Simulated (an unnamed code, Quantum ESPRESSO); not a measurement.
# TaAl in the B2 ordering: electron–phonon coupling with Quantum ESPRESSO

Aim: mode couplings and λ of TaAl in the B2 ordering by double-delta sums in Quantum ESPRESSO. The first relaxation steps of the session are not shown, so no cell shown is the starting entry, unless a step says so.

Calculated with the unnamed code and Quantum ESPRESSO 7.5; DFT PBEsol, scalar-relativistic, plane waves, PAW, in the first sound run; inputs show where later runs differ.

The structure was built from a prototype and need not be the compound's stable phase.

## 1. The cell after earlier relaxation steps

The structure is cubic, space group Pm-3m (No. 221). Conventional cell: a = 3.195 Å, b = 3.195 Å, c = 3.195 Å, α = 90.00°, β = 90.00°, γ = 90.00°. Al has 8 Ta at 2.77 Å nearest. Nearest to Ta lie 8 Al at 2.77 Å. Farther neighbours are not listed.

## 2. Relaxation

The structure is brought to rest under this functional. Earlier relaxation steps are not shown.

input.yaml reads:

```yaml
crystal:
  lattice:
    - [3.1948780931, 0.0, 0.0]
    - [0.0, 3.1948780931, 0.0]
    - [0.0, 0.0, 3.1948780931]
  atoms:
    - { symbol: Al, position: [0.0, 0.0, 0.0] }
    - { symbol: Ta, position: [0.5, 0.5, 0.5] }
kpoints:
  mp_grid: { grid: [10, 10, 10] }
hamiltonian:
  xc: pbesol
scf:
  occupations: { method: gaussian, width: 0.1 }
output:
  forces: true
  stress: true
  eigenvalues: true
relax:
  adjacent_minimum: "off"
  f_tol: 0.005
  max_steps: 80
  cell: { stress_tol: 0.05 }
```

Started as:

```console
dft run input.yaml --threads 4 --pin off --max-ram 8192MiB --backend cpu --events-out ev --progress --plain --runs-dir out
```

Numbers of over 12 decimals in the logs are rounded to 6 here.

Log:

```text
[the first part of the log is left out]
  E_xc         = -256.936740
  E_vxc        = -233.663955  (∫ρ·V_xc dr)
  E_paw        = -8727.568081  (= ΣΔE_a)
  E_vpaw       = -119.054524  (= ΣTr[D̂ρ^β])
  E_aug_tail   = 0.000133  (compensation charges beyond the density's cutoff)
  E_ewald      = -1278.461323
  E_core_change = 0.232785  (= ΣΔE_core)
  E_smearing   = -0.010182  (= −TS)
  E_closure    = 0.000000  (closes the sum)
  Σ components = -10330.854049   (vs F -10330.854049, Δ=0.00e0)
--- Forces (eV/Å), atoms counted from 1 ---
  atom   1  Al    -0.00000000     0.00000000    -0.00000000
  atom   2  Ta     0.00000000    -0.00000000     0.00000000
  max |Σ_I F_I| component: 1.16e-29 eV/Å
--- Stress (GPa, compression-positive) ---
        0.000097      -0.000000      -0.000000
       -0.000000       0.000097      -0.000000
       -0.000000      -0.000000       0.000097
  P = ⅓ Tr σ = 0.0001 GPa (0.001 kbar)
--- Band table (eV; the first three rows and the last of 56) ---
  k-point 0: bands = ["-53.2036", "-19.6195", "-19.6195", "-19.6195", "4.3514", "11.8661", "11.8661", "17.1252", "17.1252", "17.1252", "18.7701", "18.7701"]
  k-point 1: bands = ["-53.2025", "-19.6495", "-19.6170", "-19.6170", "4.5386", "11.8677", "11.9521", "16.4888", "16.4888", "17.1671", "18.2580", "19.4914"]
  k-point 2: bands = ["-53.1994", "-19.7271", "-19.6103", "-19.6103", "5.0820", "11.6693", "12.1934", "15.5551", "15.5551", "17.2801", "17.5965", "20.6901"]
  k-point 55: bands = ["-53.1675", "-19.8477", "-19.8477", "-19.8477", "10.2410", "10.2410", "10.2410", "14.6439", "17.8101", "17.8101", "17.8101", "19.4283"]
--- Relaxed structure (3 steps of the walk, 2 accepted, 1 SCFs on fresh bases) ---
  F+E_penalty+E_count = -10330.85404933 eV   max|allowed force component| = 5.793e-30 eV/Å   (the final SCF, on the basis selected at the relaxed cell)
  cell:  # Å, volume = 32.6593 Å³
    - [3.196457, 0, 0]
    - [0, 3.196457, 0]
    - [0, 0, 3.196457]
  atoms:
    - { symbol: Al, position: [0, 0, 0.0] }
    - { symbol: Ta, position: [0.5, 0.5, 0.5] }
```

The job ended after 1.6 s (4 threads of Arm Neoverse V2, shared host; peak memory 0.32 GiB).

Little changed from the start: no atom moved by 0.005 Å and no cell edge by 0.1 %.

Numbers from this step:

```
pressure          : 9.74e-5 GPa
volume per atom   : 16.33 Å³
metallic on mesh  : yes
gap on the k-mesh : 0 eV
```

The largest force is now zero by symmetry and the largest stress component 9.7e-5 GPa.

## 3. Second program, ground state

ph.x needs a tightly converged ground state on the same k mesh; the cell is that of the step before.

This step: DFT PBEsol, scalar-relativistic, plane waves, GBRV ultrasoft pseudopotentials (Quantum ESPRESSO 7.5).

pw.in reads:

```
 &control
    calculation='scf',
    prefix='x',
    outdir='./tmp',
    pseudo_dir='./pseudo',
    tprnfor=.true.,
    tstress=.true.,
 /
 &system
    ibrav=1,
    celldm(1)=6.04042894,
    nat=2,
    ntyp=2,
    ecutwfc=45.0,
    ecutrho=360.0,
    occupations='smearing',
    smearing='mp',
    degauss=0.01469973,
    nbnd=17,
 /
 &electrons
    conv_thr=1.0d-11,
    mixing_beta=0.5,
 /
ATOMIC_SPECIES
 Al     26.9815  Al.upf
 Ta    180.9479  Ta.upf
ATOMIC_POSITIONS crystal
 Al     0.000000000   0.000000000   0.000000000
 Ta     0.500000000   0.500000000   0.500000000
K_POINTS automatic
 6 6 6 0 0 0
```

Started as:

```console
OMP_NUM_THREADS=1 mpirun -n 4 pw.x -nk 4 -in pw.in > pw.x.log
```

Log:

```text
Program PWSCF v.7.5

     This program is part of the open-source Quantum ESPRESSO suite
     for quantum simulation of materials; please cite
         "P. Giannozzi et al., J. Phys.:Condens. Matter 21 395502 (2009);
         "P. Giannozzi et al., J. Phys.:Condens. Matter 29 465901 (2017);
         "P. Giannozzi et al., J. Chem. Phys. 152 154105 (2020);
     in publications or presentations arising from this work. More details at

     G-vector sticks info
     --------------------
     sticks:   dense  smooth     PW     G-vecs:    dense   smooth      PW
     Sum        1041     517    177                25413     9045    1647

     Using Slab Decomposition

     bravais-lattice index     =            1
     lattice parameter (alat)  =       6.0404  a.u.
     unit-cell volume          =     220.3958 (a.u.)^3
     number of atoms/cell      =            2
     number of atomic types    =            2
     number of electrons       =        16.00
     number of Kohn-Sham states=           17
     kinetic-energy cutoff     =      45.0000  Ry
     charge density cutoff     =     360.0000  Ry
     scf convergence threshold =      1.0E-11
     mixing beta               =       0.5000
     number of iterations used =            8  plain     mixing
     Exchange-correlation= SLA  PW   PSX  PSC
                           (   1   4  10   8   0   0   0)

     celldm(1)=   6.040429  celldm(2)=   0.000000  celldm(3)=   0.000000
     celldm(4)=   0.000000  celldm(5)=   0.000000  celldm(6)=   0.000000

     crystal axes: (cart. coord. in units of alat)
               a(1) = (   1.000000   0.000000   0.000000 )
               a(2) = (   0.000000   1.000000   0.000000 )
               a(3) = (   0.000000   0.000000   1.000000 )

     reciprocal axes: (cart. coord. in units 2 pi/alat)
               b(1) = (  1.000000  0.000000  0.000000 )
               b(2) = (  0.000000  1.000000  0.000000 )
               b(3) = (  0.000000  0.000000  1.000000 )

     PseudoPot. # 1 for Al read from file:
     ./pseudo/Al.upf
     Pseudo is Ultrasoft + core correction, Zval =  3.0
     Using radial grid of  893 points,  3 beta functions with:
                l(1) =   0
                l(2) =   1
                l(3) =   2
     Q(r) pseudized with  8 coefficients,  rinner =    0.900   0.900   0.900
                                                       0.900   0.900

     PseudoPot. # 2 for Ta read from file:
     ./pseudo/Ta.upf
     Pseudo is Ultrasoft + core correction, Zval = 13.0
     Using radial grid of  921 points,  7 beta functions with:
                l(1) =   0
                l(2) =   0
                l(3) =   1
                l(4) =   1
                l(5) =   2
                l(6) =   2
                l(7) =   3
     Q(r) pseudized with  6 coefficients,  rinner =    1.300   1.300   1.300
                                                       1.300   1.300   1.300
                                                       1.300

     atomic species   valence    mass     pseudopotential
     Al                3.00    26.98150     Al( 1.00)
     Ta               13.00   180.94790     Ta( 1.00)

     48 Sym. Ops., with inversion, found

   Cartesian axes

     site n.     atom                  positions (alat units)
         1        Al     tau(   1) = (   0.0000000   0.0000000   0.0000000  )
         2        Ta     tau(   2) = (   0.5000000   0.5000000   0.5000000  )

     number of k points=    20  Methfessel-Paxton smearing, width (Ry)=  0.0147
                       cart. coord. in units 2pi/alat
        k(    1) = (   0.0000000   0.0000000   0.0000000), wk =   0.0092593
        k(    2) = (   0.0000000   0.0000000   0.1666667), wk =   0.0555556
        k(    3) = (   0.0000000   0.0000000   0.3333333), wk =   0.0555556
        k(    4) = (   0.0000000   0.0000000  -0.5000000), wk =   0.0277778
        k(    5) = (   0.0000000   0.1666667   0.1666667), wk =   0.1111111
        k(    6) = (   0.0000000   0.1666667   0.3333333), wk =   0.2222222
        k(    7) = (   0.0000000   0.1666667  -0.5000000), wk =   0.1111111
        k(    8) = (   0.0000000   0.3333333   0.3333333), wk =   0.1111111
        k(    9) = (   0.0000000   0.3333333  -0.5000000), wk =   0.1111111
        k(   10) = (   0.0000000  -0.5000000  -0.5000000), wk =   0.0277778
        k(   11) = (   0.1666667   0.1666667   0.1666667), wk =   0.0740741
        k(   12) = (   0.1666667   0.1666667   0.3333333), wk =   0.2222222
        k(   13) = (   0.1666667   0.1666667  -0.5000000), wk =   0.1111111
        k(   14) = (   0.1666667   0.3333333   0.3333333), wk =   0.2222222
        k(   15) = (   0.1666667   0.3333333  -0.5000000), wk =   0.2222222
        k(   16) = (   0.1666667  -0.5000000  -0.5000000), wk =   0.0555556
        k(   17) = (   0.3333333   0.3333333   0.3333333), wk =   0.0740741
        k(   18) = (   0.3333333   0.3333333  -0.5000000), wk =   0.1111111
        k(   19) = (   0.3333333  -0.5000000  -0.5000000), wk =   0.0555556
        k(   20) = (  -0.5000000  -0.5000000  -0.5000000), wk =   0.0092593

     Dense  grid:    25413 G-vectors     FFT dimensions: (  40,  40,  40)

     Smooth grid:     9045 G-vectors     FFT dimensions: (  25,  25,  25)

     Initial potential from superposition of free atoms

     starting charge      15.9966, renormalised to      16.0000

     negative rho (up, down):  9.517E-02 0.000E+00
     Starting wfcs are   17 randomized atomic wfcs

     Self-consistent Calculation

     iteration #  1     ecut=    45.00 Ry     beta= 0.50
     Davidson diagonalization with overlap
     ethr =  1.00E-02,  avg # of iterations =  3.9

     Threshold (ethr) on eigenvalues was too large:
     Diagonalizing with lowered threshold

     Davidson diagonalization with overlap
     ethr =  2.13E-04,  avg # of iterations =  2.0

     negative rho (up, down):  9.715E-02 0.000E+00

     total energy              =    -148.39882115 Ry
     estimated scf accuracy    <       0.03448221 Ry

     iteration #  2     ecut=    45.00 Ry     beta= 0.50
     Davidson diagonalization with overlap
     ethr =  2.16E-04,  avg # of iterations =  1.8

     negative rho (up, down):  9.849E-02 0.000E+00

     total energy              =    -148.40284591 Ry
     estimated scf accuracy    <       0.00379011 Ry

     iteration #  3     ecut=    45.00 Ry     beta= 0.50
     Davidson diagonalization with overlap
     ethr =  2.37E-05,  avg # of iterations =  1.4

     negative rho (up, down):  9.946E-02 0.000E+00

     total energy              =    -148.40300104 Ry
     estimated scf accuracy    <       0.00059145 Ry

     iteration #  4     ecut=    45.00 Ry     beta= 0.50
     Davidson diagonalization with overlap
     ethr =  3.70E-06,  avg # of iterations =  2.4

     negative rho (up, down):  9.968E-02 0.000E+00

     total energy              =    -148.40303925 Ry
     estimated scf accuracy    <       0.00001301 Ry

     iteration #  5     ecut=    45.00 Ry     beta= 0.50
     Davidson diagonalization with overlap
     ethr =  8.13E-08,  avg # of iterations =  1.8

     negative rho (up, down):  9.971E-02 0.000E+00

     total energy              =    -148.40304029 Ry
     estimated scf accuracy    <       0.00000022 Ry

     iteration #  6     ecut=    45.00 Ry     beta= 0.50
     Davidson diagonalization with overlap
     ethr =  1.38E-09,  avg # of iterations =  1.9

     negative rho (up, down):  9.971E-02 0.000E+00

     total energy              =    -148.40304033 Ry
     estimated scf accuracy    <       0.00000001 Ry

     iteration #  7     ecut=    45.00 Ry     beta= 0.50
     Davidson diagonalization with overlap
     ethr =  7.45E-11,  avg # of iterations =  1.9

     negative rho (up, down):  9.971E-02 0.000E+00

     total energy              =    -148.40304033 Ry
     estimated scf accuracy    <          1.1E-10 Ry

     iteration #  8     ecut=    45.00 Ry     beta= 0.50
     Davidson diagonalization with overlap
     ethr =  6.79E-13,  avg # of iterations =  2.0

     negative rho (up, down):  9.971E-02 0.000E+00

     total energy              =    -148.40304033 Ry
     estimated scf accuracy    <          1.1E-11 Ry

     iteration #  9     ecut=    45.00 Ry     beta= 0.50
     Davidson diagonalization with overlap
     ethr =  1.00E-13,  avg # of iterations =  2.0

     negative rho (up, down):  9.971E-02 0.000E+00

     End of self-consistent calculation

          k = 0.0000 0.0000 0.0000 (  1141 PWs)   bands (ev):

   -53.3374 -19.7191 -19.7191 -19.7191   4.2865  11.8286  11.8286  17.0846
    17.0846  17.0846  18.7167  18.7167  18.7167  24.9924  25.3364  25.3364
    30.9087

          k = 0.0000 0.0000 0.1667 (  1121 PWs)   bands (ev):

   -53.3343 -19.7966 -19.7121 -19.7121   4.8000  11.7445  12.0575  15.8097
    15.8097  17.1935  17.6949  20.2348  20.2348  23.5837  25.3157  27.5410
    30.2809

          k = 0.0000 0.0000 0.3333 (  1133 PWs)   bands (ev):

   -53.3282 -19.9492 -19.6985 -19.6985   6.2135  10.4967  12.5984  14.5508
    14.5508  17.4247  17.9410  21.2670  22.2895  22.2895  25.4282  27.7917
    27.7917

          k = 0.0000 0.0000-0.5000 (  1140 PWs)   bands (ev):

   -53.3252 -20.0240 -19.6917 -19.6917   8.0137   8.5340  12.9313  14.0947
    14.0947  17.5483  19.1607  20.2849  23.6927  23.6927  24.8071  26.1285
    26.1285

          k = 0.0000 0.1667 0.1667 (  1129 PWs)   bands (ev):

   -53.3313 -19.7922 -19.7858 -19.7055   5.2947  11.9798  12.0099  14.6371
    15.6588  16.4685  18.6313  19.3012  21.5116  23.6318  26.2322  27.9688
    29.1096

          k = 0.0000 0.1667 0.3333 (  1128 PWs)   bands (ev):

   -53.3252 -19.9398 -19.7734 -19.6918   6.6438  10.6597  12.6008  13.9932
    14.7180  16.5099  18.3716  20.5421  22.2703  23.4179  26.0984  26.8418
    27.3183

          k = 0.0000 0.1667-0.5000 (  1122 PWs)   bands (ev):

   -53.3222 -20.0136 -19.7656 -19.6848   8.5186   8.5979  13.2078  13.4734
    14.2866  16.6622  19.1650  21.4985  21.6690  23.7764  24.7777  25.3804
    27.3972

          k = 0.0000 0.3333 0.3333 (  1139 PWs)   bands (ev):

   -53.3192 -19.9240 -19.9176 -19.6786   7.6758  10.6064  12.3453  13.8223
    14.9805  15.4402  18.7634  19.5817  22.8171  23.4707  25.1760  27.6249
    28.2278

          k = 0.0000 0.3333-0.5000 (  1116 PWs)   bands (ev):

[...]
28.9047

          k = 0.0000-0.5000-0.5000 (  1132 PWs)   bands (ev):

[...]
27.3175

          k = 0.1667 0.1667 0.1667 (  1129 PWs)   bands (ev):

[...]
29.6410

          k = 0.1667 0.1667 0.3333 (  1135 PWs)   bands (ev):

[...]
28.4564

          k = 0.1667 0.1667-0.5000 (  1120 PWs)   bands (ev):

[...]
27.2084

          k = 0.1667 0.3333 0.3333 (  1126 PWs)   bands (ev):

[...]
27.7326

          k = 0.1667 0.3333-0.5000 (  1118 PWs)   bands (ev):

[...]
29.0456

          k = 0.1667-0.5000-0.5000 (  1120 PWs)   bands (ev):

[...]
29.1350

          k = 0.3333 0.3333 0.3333 (  1118 PWs)   bands (ev):

   -53.3103 -19.8993 -19.8914 -19.8914   8.7267  11.1707  11.1707  13.9775
    15.3796  15.3796  18.1083  21.1372  21.1372  23.1521  25.3383  25.3383
    29.9804

          k = 0.3333 0.3333-0.5000 (  1114 PWs)   bands (ev):

   -53.3073 -19.9641 -19.8876 -19.8826   9.2674  10.6996  10.8397  14.6485
    15.4544  16.5516  17.2093  19.5511  22.1175  23.4791  24.1980  25.7072
    28.3569

          k = 0.3333-0.5000-0.5000 (  1104 PWs)   bands (ev):

   -53.3043 -19.9544 -19.9544 -19.8765   9.5442  10.5882  10.5882  15.0373
    15.9094  17.2156  17.2156  19.3244  20.3167  24.5010  25.1800  25.1800
    25.5226

          k =-0.5000-0.5000-0.5000 (  1088 PWs)   bands (ev):

   -53.3014 -19.9450 -19.9450 -19.9450  10.1882  10.1882  10.1882  14.5873
    17.7893  17.7893  17.7893  19.3680  19.3680  22.9456  24.6536  24.6536
    24.6536

     the Fermi energy is    14.5066 ev

!    total energy              =    -148.40304033 Ry
     estimated scf accuracy    <          8.6E-13 Ry
     smearing contrib. (-TS)   =       0.00023102 Ry
     internal energy E=F+TS    =    -148.40327135 Ry

     The total energy is F=E-TS. E is the sum of the following terms:
     one-electron contribution =     -29.18392859 Ry
     hartree contribution      =      21.08184405 Ry
     xc contribution           =     -46.33601270 Ry
     ewald contribution        =     -93.96517410 Ry

     convergence has been achieved in   9 iterations

     negative rho (up, down):  9.971E-02 0.000E+00

     Forces acting on atoms (cartesian axes, Ry/au):

     atom    1 type  1   force =     0.00000000    0.00000000    0.00000000
     atom    2 type  2   force =     0.00000000    0.00000000    0.00000000

     Total force =     0.000000     Total SCF correction =     0.000000

     Computing stress (Cartesian axis) and pressure

     negative rho (up, down):  9.971E-02 0.000E+00
          total   stress  (Ry/bohr**3)                   (kbar)     P=       -8.11
  -0.00005513   0.00000000   0.00000000           -8.11        0.00        0.00
   0.00000000  -0.00005513   0.00000000            0.00       -8.11        0.00
   0.00000000   0.00000000  -0.00005513            0.00        0.00       -8.11

     Writing all to output data dir ./tmp/x.save/ :
     XML data file, charge density, pseudopotentials, collected wavefunctions

   JOB DONE.
```

Numbers from this step:

* pressure: -0.8110 GPa

With these potentials, mesh and smearing the cell is at -0.81 GPa.

[end of part 1 of 4]

[Logs are printed without paths, hosts, clocks, repeated set-up lines and the standing remarks that a program may print on its own settings, such as how far it seeks lower states.]

[Hosts, paths, dates, database ids (printed as entryN), source tags and the programs' standing remarks are cut or masked in the printed files.]
